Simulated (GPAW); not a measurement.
# Calculated records

Some values are withheld and marked by numbers in brackets.

**A 7-layer slab of Re(0001) in an electric field**

The cell holds 7 atoms: 7 Re. Its edges and angles: a = 2.760 Å, b = 2.760 Å, c = 29.372 Å, α = 90.0°, β = 90.0°, γ = 60.0°. Vacuum lies along c.

```yaml
method: GPAW, PAW setups; slab in vacuum (and 2 further levels or steps)
program: GPAW 26.7.0
settings_of_one_run: mode pw, cutoff 400 eV, PBE, k mesh (13, 13), fermi-dirac smearing, smearing width 0.1 eV, nbands 160, dipole on, probe 5.8 Å
cost: 10 runs, 3.9 h in all on 1 thread of Arm Neoverse V1, shared host (the runs of this entry)
notes: The in-plane lattice was kept as typed, which isn’t the functional’s own and leaves some strain; spin-orbit coupling and temperature are left out.
work_function_upper_and_lower_face: 4.927 and 5.014 eV
dipole_along_the_normal: 0.00316 e Å
induced_dipole_per_field: [1]
out_of_plane_polarisability_per_area_alpha_eps_0_a: 17.2 Å
```

Fill in the bracketed values.

[1] induced dipole per field (Re(0001)): 0.625 e Å per V/Å. The field induces 0.625 e Å per V/Å, a polarisable thickness α/(ε0 A) of 17.2 Å beside 13.4 Å between the outermost nuclei. A perfect conductor would give the distance between its two image planes; a dielectric of thickness t gives t(1 - 1/ε).

[Logs are printed without paths, hosts, clocks, repeated set-up lines and the standing remarks that a program may print on its own settings, such as how far it seeks lower states.]

[Hosts, paths, dates, database ids (printed as entryN), source tags and the programs' standing remarks are cut or masked in the printed files.]
